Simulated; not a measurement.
# Scatterers in a linear Al chain, part 2 of 4

Wanted: T(E), conductance and thermopower of the chain with each of a few defects.

DFT LDA, plane waves, PAW; relaxation of a chain's period (the session's first sound run).

So far, channels at the energy nearest the Fermi level, one spin: step 3 (the perfect wire) 2.

**4. Relaxation of the scattering region, 15 atoms, spin none, defect H placed at the side, bridge site**

This step: DFT LDA, plane waves, PAW; relaxation of a junction in a chain, ends held.

System of this step: linear Al chain, H placed at the side, bridge site. The cell holds 15 atoms: 14 Al and 1 H. Cell: a = 7.500 Å, b = 7.500 Å, c = 33.454 Å, α = 90.0°, β = 90.0°, γ = 90.0°. Regions: held atoms, 7 atoms (7 Al); free atoms, 8 atoms (7 Al and 1 H). Vacuum lies along a and b. The structure's axis is c.

8 atoms at the defect are free to relax, while 7 stay where the perfect chain has them, so that the ends still repeat as a lead.

input.yaml

```yaml
crystal:
  lattice:
    - [7.5, 0.0, 0.0]
    - [0.0, 7.5, 0.0]
    - [0.0, 0.0, 33.453671402]
  atoms:
    - { symbol: Al, position: [0.5, 0.5, 0.0] }
    - { symbol: Al, position: [0.5, 0.5, 0.071428571] }
    - { symbol: Al, position: [0.5, 0.5, 0.142857143] }
    - { symbol: Al, position: [0.5, 0.5, 0.214285714] }
    - { symbol: Al, position: [0.5, 0.5, 0.285714286] }
    - { symbol: Al, position: [0.5, 0.5, 0.357142857] }
    - { symbol: Al, position: [0.5, 0.5, 0.428571429] }
    - { symbol: Al, position: [0.5, 0.5, 0.5] }
    - { symbol: Al, position: [0.5, 0.5, 0.571428571] }
    - { symbol: Al, position: [0.5, 0.5, 0.642857143] }
    - { symbol: Al, position: [0.5, 0.5, 0.714285714] }
    - { symbol: Al, position: [0.5, 0.5, 0.785714286] }
    - { symbol: Al, position: [0.5, 0.5, 0.857142857] }
    - { symbol: Al, position: [0.5, 0.5, 0.928571429] }
    - { symbol: H, position: [0.5, 0.627020927, 0.533637564] }
kpoints:
  mp_grid: { grid: [1, 1, 2] }
scf:
  occupations: { method: fermi_dirac, width: 0.05 }
hamiltonian:
  xc: lda
relax:
  constraints: [{ sites: [0, 1, 2, 3, 11, 12, 13] }]
  f_tol: 0.03
  max_steps: 40
```

Command:

```sh
dft run input.yaml --threads 4 --pin off --max-ram 8192MiB --backend cpu --events-out ev --progress --plain --runs-dir out
```

Numbers of over 12 decimals in the logs are rounded to 6 here.

What it wrote:

```text
[...]
Crystal: 15 atoms, lattice volume = 1881.769 Å³
Basis set: ecut = 420 eV, 36823 PW (Γ)
Bands: 37, of which v1, the nominal top of the filled ones, is band 22 counted from 1 (21 counted from 0)
Symmetry: 2 space group operations
[...]
k-points: 2
[...]
SCF iter   1: F=—  HF=-7164.920254 eV  |F-HF|=—  |Δ(HF+E_count)|=         —  Δρ=2.71e-3  dr2=7.67e-1  ethr=1.77e-3  ⟨swp⟩=25.0  Hψ=537  notcnv=0
[...]
SCF iter   6: F=-7164.866739 eV  HF=-7164.866750 eV  |F-HF|=1.11e-5  |Δ(HF+E_count)|=   9.22e-6  Δρ=1.47e-5  dr2=1.61e-5  ethr=5.23e-8  ⟨swp⟩=4.0  Hψ=285  notcnv=0
SCF 1 converged in 6 iterations: F = -7164.866739 eV  dr2 = 1.61e-5
[...]
relax step   1: F+E_penalty+E_count = -7164.86673897 eV  Δ(F+E_penalty+E_count) = +0.000e0 eV  max|allowed force component| = 3.561e0 eV/Å  Δτ_max = 0.0000 Å  (6 SCF iters, dr2 threshold 2.25e-5 eV, accepted)
[...]
SCF iter   5: F=-7165.520789 eV  HF=-7165.520802 eV  |F-HF|=1.29e-5  |Δ(HF+E_count)|=   1.75e-6  Δρ=1.72e-5  dr2=2.04e-5  ethr=2.33e-7  ⟨swp⟩=3.0  Hψ=261  notcnv=0
SCF 2 converged in 5 iterations: F = -7165.520789 eV  dr2 = 2.04e-5
[...]
relax step   2: F+E_penalty+E_count = -7165.52078911 eV  Δ(F+E_penalty+E_count) = -6.541e-1 eV  max|allowed force component| = 1.736e0 eV/Å  Δτ_max = 0.1694 Å  (5 SCF iters, dr2 threshold 1.00e-4 eV, accepted)
[...]
SCF iter   5: F=-7165.770668 eV  HF=-7165.770681 eV  |F-HF|=1.33e-5  |Δ(HF+E_count)|=   6.90e-6  Δρ=1.28e-5  dr2=1.83e-5  ethr=2.33e-7  ⟨swp⟩=3.0  Hψ=265  notcnv=0
SCF 3 converged in 5 iterations: F = -7165.770668 eV  dr2 = 1.83e-5
[...]
relax step   3: F+E_penalty+E_count = -7165.77066815 eV  Δ(F+E_penalty+E_count) = -2.499e-1 eV  max|allowed force component| = 7.388e-1 eV/Å  Δτ_max = 0.1913 Å  (5 SCF iters, dr2 threshold 1.00e-4 eV, accepted)
[...]
relax step   4: F+E_penalty+E_count = -7165.89406012 eV  Δ(F+E_penalty+E_count) = -1.234e-1 eV  max|allowed force component| = 3.143e-1 eV/Å  Δτ_max = 0.2000 Å  (5 SCF iters, dr2 threshold 9.88e-5 eV, accepted)
[...]
relax step   5: F+E_penalty+E_count = -7166.02731170 eV  Δ(F+E_penalty+E_count) = -1.333e-1 eV  max|allowed force component| = 2.200e-1 eV/Å  Δτ_max = 0.1947 Å  (6 SCF iters, dr2 threshold 1.79e-5 eV, accepted)
[...]
relax step   6: F+E_penalty+E_count = -7166.07655665 eV  Δ(F+E_penalty+E_count) = -4.924e-2 eV  max|allowed force component| = 8.737e-2 eV/Å  Δτ_max = 0.1950 Å  (6 SCF iters, dr2 threshold 8.76e-6 eV, accepted)
[...]
relax step   7: F+E_penalty+E_count = -7166.08690292 eV  Δ(F+E_penalty+E_count) = -1.035e-2 eV  max|allowed force component| = 5.760e-2 eV/Å  Δτ_max = 0.1744 Å  (7 SCF iters, dr2 threshold 1.20e-6 eV, accepted)
SCF iter   1: F=—  HF=-7166.090881 eV  |F-HF|=—  |Δ(HF+E_count)|=         —  Δρ=5.57e-4  dr2=2.62e-2  ethr=5.81e-4  ⟨swp⟩=3.5  Hψ=190  notcnv=0  defer=2
[...]
SCF iter   7: F=-7166.088532 eV  HF=-7166.088532 eV  |F-HF|=3.07e-8  |Δ(HF+E_count)|=   2.04e-9  Δρ=8.23e-7  dr2=4.71e-8  ethr=2.33e-10  ⟨swp⟩=5.0  Hψ=240  notcnv=0
SCF 8 converged in 7 iterations: F = -7166.088532 eV  dr2 = 4.71e-8
relax step   8: F+E_penalty+E_count = -7166.08853194 eV  Δ(F+E_penalty+E_count) = -1.629e-3 eV  max|allowed force component| = 9.645e-3 eV/Å  Δτ_max = 0.0561 Å  (7 SCF iters, accepted)
SCF converged after 7 iterations
Free energy (F): -7166.088532 eV
[...]
Internal energy: -7165.933307 eV  (E = F + TS)
E sigma→0 (E₀):  -7166.010919 eV
Entropy (-TS):   -0.155225 eV (-10.348 meV/atom)
Fermi energy:    -2.613802 eV
[...]
--- Forces (eV/Å), atoms counted from 1 ---
  atom   1  Al     0.00000000    -0.00057428    -0.00447803
  atom   2  Al     0.00000000    -0.08467816     0.02238022
  atom   3  Al     0.00000000     0.14782859    -0.15021095
  atom   4  Al     0.00000000    -0.09602235     0.59340607
  atom   5  Al     0.00000000     0.00366427    -0.00837056
  atom   6  Al     0.00000000    -0.00201181     0.00710580
  atom   7  Al     0.00000000    -0.00050908    -0.00964506
  atom   8  Al     0.00000000    -0.00026625     0.00590250
  atom   9  Al     0.00000000    -0.00482641    -0.00707682
  atom  10  Al     0.00000000    -0.00393564    -0.00075117
  atom  11  Al     0.00000000     0.00530733     0.00939924
  atom  12  Al     0.00000000     0.13021629    -0.73684027
  atom  13  Al     0.00000000    -0.19231467     0.25192412
  atom  14  Al     0.00000000     0.10185158     0.02542101
  atom  15  H      0.00000000    -0.00376386     0.00184407
  max |Σ_I F_I| component: 3.44e-5 eV/Å
--- Relaxed structure (8 steps of the walk, 8 accepted, 0 SCFs on fresh bases) ---
  F+E_penalty+E_count = -7166.08853194 eV   max|allowed force component| = 9.645e-3 eV/Å
  atoms:
    - { symbol: Al, position: [0.5, 0.5, 0.0] }
    - { symbol: Al, position: [0.5, 0.5, 0.071428571] }
    - { symbol: Al, position: [0.5, 0.5, 0.142857143] }
    - { symbol: Al, position: [0.5, 0.5, 0.214285714] }
    - { symbol: Al, position: [0.5, 0.570055, 0.287646] }
    - { symbol: Al, position: [0.5, 0.445863, 0.357569] }
    - { symbol: Al, position: [0.5, 0.559245, 0.428998] }
    - { symbol: Al, position: [0.5, 0.442068, 0.500652] }
    - { symbol: Al, position: [0.5, 0.432524, 0.572980] }
    - { symbol: Al, position: [0.5, 0.529375, 0.646264] }
    - { symbol: Al, position: [0.5, 0.390528, 0.714835] }
    - { symbol: Al, position: [0.5, 0.5, 0.785714286] }
    - { symbol: Al, position: [0.5, 0.5, 0.857142857] }
    - { symbol: Al, position: [0.5, 0.5, 0.928571] }
    - { symbol: H, position: [0.5, 0.617822, 0.537784] }
```

Wall time 13 s (4 threads of AMD EPYC 9B14 (Zen 4), shared host); peak memory 1.3 GiB; 45 s of CPU time.

Relaxation path:

```tsv
step	energy less that of the first step (eV)	largest force component (eV/Å)
1	0.0000	3.5614
2	-0.6541	1.7365
3	-0.9039	0.7388
4	-1.0273	0.3143
5	-1.1606	0.2200
6	-1.2098	0.0874
7	-1.2202	0.0576
8	-1.2218	0.0096
```

Forces are held to the 2 operations that the run works with; a distortion that breaks them can't arise in this run.

The atoms that moved most (Å):

```tsv
atom	dx	dy	dz	length
Al11	0.000	-0.821	0.018	0.821
Al5	0.000	0.525	0.065	0.529
Al9	0.000	-0.506	0.052	0.509
Al7	0.000	0.444	0.014	0.445
Al8	0.000	-0.434	0.022	0.435
Al6	0.000	-0.406	0.014	0.406
Al10	0.000	0.220	0.114	0.248
H15	0.000	-0.069	0.139	0.155
```

Numbers from this step:

* energy at zero smearing: -7166.0109 eV

The largest force component on a free atom ends at 0.010 eV/Å, under the limit of 0.03. H ends nearest to Al at 1.81 Å and Al at 1.82 Å. 3 atoms of the wire itself, hydrogen apart, moved by over 0.45 Å, up to 0.82 Å.

**5. Transmission between the leads, 15 atoms, spin none, defect H placed at the side, bridge site**

This step: DFT LDA, plane waves, PAW; transmission of a junction in a chain.

The cell is now read as a scatterer between two semi-infinite leads, named by two sites one period apart. The scattering states in its self-consistent potential are matched to the leads' states at each energy. One point across is taken, as for a wire in vacuum.

input.yaml

```yaml
crystal:
  lattice:
    - [7.5, 0.0, 0.0]
    - [0.0, 7.5, 0.0]
    - [0.0, 0.0, 33.453671402]
  atoms:
    - { symbol: Al, position: [0.5, 0.5, 0.0] }
    - { symbol: Al, position: [0.5, 0.5, 0.071428571] }
    - { symbol: Al, position: [0.5, 0.5, 0.142857143] }
    - { symbol: Al, position: [0.5, 0.5, 0.214285714] }
    - { symbol: Al, position: [0.5, 0.5700553362, 0.2876457083] }
    - { symbol: Al, position: [0.5, 0.4458631809, 0.3575691987] }
    - { symbol: Al, position: [0.5, 0.5592451009, 0.4289980963] }
    - { symbol: Al, position: [0.5, 0.4420680669, 0.5006517145] }
    - { symbol: Al, position: [0.5, 0.4325242798, 0.5729796145] }
    - { symbol: Al, position: [0.5, 0.529374646, 0.6462635515] }
    - { symbol: Al, position: [0.5, 0.3905275891, 0.7148351324] }
    - { symbol: Al, position: [0.5, 0.5, 0.785714286] }
    - { symbol: Al, position: [0.5, 0.5, 0.857142857] }
    - { symbol: Al, position: [0.5, 0.5, 0.928571429] }
    - { symbol: H, position: [0.5, 0.61782199, 0.5377838018] }
kpoints:
  mp_grid: { grid: [1, 1, 4] }
scf:
  occupations: { method: fermi_dirac, width: 0.05 }
hamiltonian:
  xc: lda
output:
  transmission:
    e_range: [-2, 2]
    de: 0.035
    kmesh: [1, 1]
    reduced_basis: true
    leads: [[13, 0]]
  dos: { projected: true, e_range: [-4, 3] }
  write_potential: true
  write_density: true
  volumetric_format: npy
```

What it wrote:

```text
[...]
Crystal: 15 atoms, lattice volume = 1881.769 Å³
Basis set: ecut = 420 eV, 36823 PW (Γ)
Bands: 37, of which v1, the nominal top of the filled ones, is band 22 counted from 1 (21 counted from 0)
Symmetry: 2 space group operations
[...]
k-points: 3 of 4 (time reversal used)
[...]
SCF iter   1: F=—  HF=-7166.128384 eV  |F-HF|=—  |Δ(HF+E_count)|=         —  Δρ=2.28e-3  dr2=3.73e-1  ethr=1.77e-3  ⟨swp⟩=18.3  Hψ=746  notcnv=0
[...]
SCF iter   9: F=-7166.085845 eV  HF=-7166.085845 eV  |F-HF|=2.56e-8  |Δ(HF+E_count)|=   1.33e-8  Δρ=6.29e-7  dr2=3.47e-8  ethr=2.33e-10  ⟨swp⟩=14.3  Hψ=296  notcnv=0
SCF 1 converged in 9 iterations: F = -7166.085845 eV  dr2 = 3.47e-8
[...]
transmission: 42 of 252 steps passed
transmission: 84 of 252 steps passed
[...]
transmission: 252 of 252 steps passed
WARN: The output density's exchange-correlation potential varies sharply where the density is thin. Do not read a vacuum level from v_tot or v_xc, or from such a field of the output density. On a cell that repeats whose density bears no net charge and no dipole along the vacuum's axis use v_es (v_loc + v_h of the components); under efield.dipole_correction with no amplitude use v_es + v_field, which holds any externa [...]
SCF converged after 9 iterations
Free energy (F): -7166.085845 eV
[...]
Internal energy: -7165.926503 eV  (E = F + TS)
E sigma→0 (E₀):  -7166.006174 eV
Entropy (-TS):   -0.159342 eV (-10.623 meV/atom)
Fermi energy:    -2.610205 eV
[...]
--- Band table (eV) ---
  k-point 0: bands = [... 18 lower, -2.7903, -2.7868, -2.7537, -2.6673, -2.4280, -2.4151, -2.1897, -2.0471, ... 11 higher]
  k-point 1: bands = [... 18 lower, -2.8362, -2.8197, -2.7224, -2.5908, -2.5358, -2.2914, -2.2857, -1.9855, ... 11 higher]
  k-point 2: bands = [... 18 lower, -2.8837, -2.8558, -2.6555, -2.6185, -2.5131, -2.3756, -2.1546, -2.1372, ... 11 higher]
--- Transmission ---
  basis      : 497 plane waves across, 42 finite elements along
  points     : 1, standing for a mesh of 1 x 1
[...]
crystal 0  : Al1, at the sites [13, 0], period 2.3895 Å, over 16.73 Å; its Hamiltonian steps by up to 28.7 meV: too much for a lead, lay more layers or, if its atoms are ordered, name the step of that order
[...]
filled         : 7.3 meV under the level at which it is neutral
    channels       : 2.000000e0 a spin
[...]
junction   : crystal 0 to crystal 0, 0.50 to 31.56 Å
    transmission   : 1.515945e0 a spin
    error estimate : 9.202536e-4 a spin from the reduction of the transverse basis, at the most 1.671508e-3 at -0.145000 eV
    conductance    : 2.1009e14 S/m² at 300 K (2.1019e14 on every other energy)
    error estimate : 0.0 % from the energy spacing and 0.0 % from band edges of the leads and from resonances (wavevectors taken as independent; lower de), 0.0 % from the reduction of the transverse basis, 1.3 % from the steps of its leads' Hamiltonians or their offsets (lay more layers), 0.1 % from the distance to neutral
    resistance     : 1.1299e-3 Ω µm² beyond half of each lead's own
```

Run time: 16 s. Hardware: 4 threads; peak memory 1.4 GiB; 56 s of CPU time.

Numbers from this step:

```
energy at zero smearing                                      : -7166.0062 eV
transmission at the energy nearest the Fermi level, one spin : 1.516
step of the lead's Hamiltonian                               : 28.7 meV
conductance of the junction                                  : 1.525 G₀
```

Transmission, one spin against energy, zero at the Fermi level:

energy (eV), transmission, one spin and a bar:
```
    -2.00       0.29 ####
    -1.90       0.17 ##
    -1.79       0.01 
    -1.69       0.54 #######
    -1.58       0.71 #########
    -1.48       0.63 ########
    -1.37       0.44 ######
    -1.23       0.09 #
    -1.12       0.00 
    -1.02       0.00 
    -0.92       0.00 
    -0.81       0.00 
    -0.70       0.00 
    -0.60       0.00 
    -0.49       0.00 
    -0.39       0.00 
    -0.28       0.99 #############
    -0.18       1.70 ######################
    -0.07       1.53 ####################
    -0.01       1.52 ####################
     0.07       1.54 ####################
     0.17       1.58 #####################
     0.28       1.59 #####################
     0.38       1.60 #####################
     0.48       1.62 #####################
     0.59       1.62 #####################
     0.69       1.59 #####################
     0.80       1.54 ####################
     0.91       1.53 ####################
     1.01       1.60 #####################
     1.11       1.71 ######################
     1.22       1.88 #########################
     1.36       2.11 ############################
     1.47       2.21 #############################
     1.57       2.26 ##############################
     1.68       2.28 ##############################
     1.75       2.29 ##############################
     1.78       2.29 ##############################
     1.89       2.26 ##############################
     1.99       2.18 #############################
```

The open channels of the lead, one spin by energy, zero at the Fermi level:

energy (eV), open channels of the lead, one spin and a bar:
```
   -2.000       1.00 ##########
   -1.895       1.00 ##########
   -1.790       1.00 ##########
   -1.685       1.00 ##########
   -1.615       1.00 ##########
   -1.510       1.00 ##########
   -1.405       1.00 ##########
   -1.300       1.00 ##########
   -1.195       0.00 
   -1.090       0.00 
   -0.985       0.00 
   -0.915       0.00 
   -0.810       0.00 
   -0.705       0.00 
   -0.600       0.00 
   -0.495       0.00 
   -0.390       0.00 
   -0.285       2.00 ####################
   -0.215       2.00 ####################
   -0.110       2.00 ####################
   -0.005       2.00 ####################
    0.100       2.00 ####################
    0.205       2.00 ####################
    0.310       2.00 ####################
    0.415       2.00 ####################
    0.485       2.00 ####################
    0.590       2.00 ####################
    0.695       2.00 ####################
    0.800       2.00 ####################
    0.905       3.00 ##############################
    1.010       3.00 ##############################
    1.115       3.00 ##############################
    1.185       3.00 ##############################
    1.290       3.00 ##############################
    1.395       3.00 ##############################
    1.500       3.00 ##############################
    1.605       3.00 ##############################
    1.710       3.00 ##############################
    1.815       3.00 ##############################
    1.885       3.00 ##############################
```

Projected DOS an atom over height of the atomic layer and energy from the Fermi level. Layers: Al Al Al Al Al Al Al Al H Al Al Al Al Al Al (hydrogen named only where alone); broadened by a Gaussian of 0.15 eV, since few k-points sample the long cell.

Ten even steps from '_' (0.00 states/eV) to '@' (2.04 states/eV), each cell a mean:
```
--++--========--__--++======++
==++========++::__--++======++
----==--==--==::__::==--==--==
==--==--++--++--__::==--==--==
++==--++++==++--__--==--++++--
++++**##++++++==__==++++++##++
%%@@@@@@####****__**##%%%%@@@@
%%%%########++--__--**####%%%%
......::----::______::::::....
________........__......______
______......::::__::......____
________......::__......______
..............==::==..........
______........==::==..........
....________....__......______
::::..__........__........__..
______________________________
____............____..____....
__..............____..........
....__........______........__
................__............
______________________________
```
Columns: height of the atomic layer (Å) from 0 to 31.1 (not evenly spaced); rows upwards: energy from the Fermi level (eV) from -3.98 to 1.47.

By hand: the program gives 2.1009 × 10^14 S/m² over the cell's cross-section of 56.25 Å² = 5.625 × 10^-19 m², so one cell conducts 1.182 × 10^-4 S. Divided by G0 = 2e²/h = 7.748 × 10^-5 S this is 1.53 G0, a resistance of 8.46 kΩ.

The conductance is 1.53 G₀, with 2 channels a spin open in the lead. The lead's Hamiltonian steps by 28.7 meV, which the program calls too much for a lead.

[end of part 2 of 4]

[Logs are printed without paths, hosts, clocks, repeated set-up lines and the standing remarks that a program may print on its own settings, such as how far it seeks lower states.]

[Hosts, paths, dates, database ids (printed as entryN), source tags and the programs' standing remarks are cut or masked in the printed files.]
